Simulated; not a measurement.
**What do other settings change for amorphous Si (234 atoms)?**

Density of this cell: 2.26 g/cm³. The cell holds 234 atoms: 234 Si. Cell: a = 16.902 Å, b = 16.902 Å, c = 16.902 Å, α = 90.0°, β = 90.0°, γ = 90.0°. 234 atoms (234 Si) placed at random at 2.26 g/cm³, melted at 2500 K for 10 ps at fixed volume with the Stillinger-Weber potential (Stillinger and Weber, Phys. Rev. B 31, 5262 (1985)). Quenched from 2100 K to 100 K at 200 K/ps and fixed volume, held 5 ps, then minimised at fixed cell.

Geometry: as built.

Reference run: Kohn-Sham DFT, PBE, PAW (set soft_2), plane waves, cutoff 420 eV, Γ point, gaussian smearing of 0.05 eV.

| Quantity | Value |
| --- | --- |
| r.m.s. force component | 0.2552 eV/Å |
| pressure | -4.398 GPa |
| spacing of highest filled and lowest empty level | 0.0297 eV |
| SCF cycles | 10 |
| time | 99 s on 8 threads of Arm Neoverse V2, shared host |

Q: Estimate how much each variant changes the results, and its time and memory.
- functional r2SCAN (500 eV)
- functional LDA
- functional HSE06, support functions
- functional PBEsol

Differences are against the plane-wave reference (Kohn-Sham DFT, PBE, PAW (set soft_2), plane waves), whose r.m.s. force component is 0.255 eV/Å. Times are for 8 threads of Arm Neoverse V2, shared host. The reference's time includes grids, which some other runs skip.

| run | Δ force, r.m.s. (meV/Å) | share of r.m.s. force (%) | Δ pressure (GPa) | cycles | time | host memory (GiB) |
| --- | --- | --- | --- | --- | --- | --- |
| reference | - | - | - | 10 | 99 s | 7.5 |
| functional r2SCAN (500 eV) | 71.3 | 27.9 | -1.19 | 10 | 3 min | 14 |
| functional LDA | 26.2 | 10.3 | -2.89 | 10 | 93 s | 7.0 |
| functional HSE06, support functions | 86.4 | 33.9 | -1.69 | 13 | 14 min | 13 |
| functional PBEsol | 16.0 | 6.28 | -1.80 | 11 | 99 s | 7.5 |

Among the changes of functional, dispersion, potentials or spin set against this reference that can be judged, functional r2SCAN (500 eV) moves the forces most, by 71 meV/Å r.m.s. (28 %). Left aside, for changing more than the model or being in doubt: functional HSE06, support functions (86 meV/Å). 

[Hosts, paths, dates, database ids (printed as entryN), source tags and the programs' standing remarks are cut or masked in the printed files.]
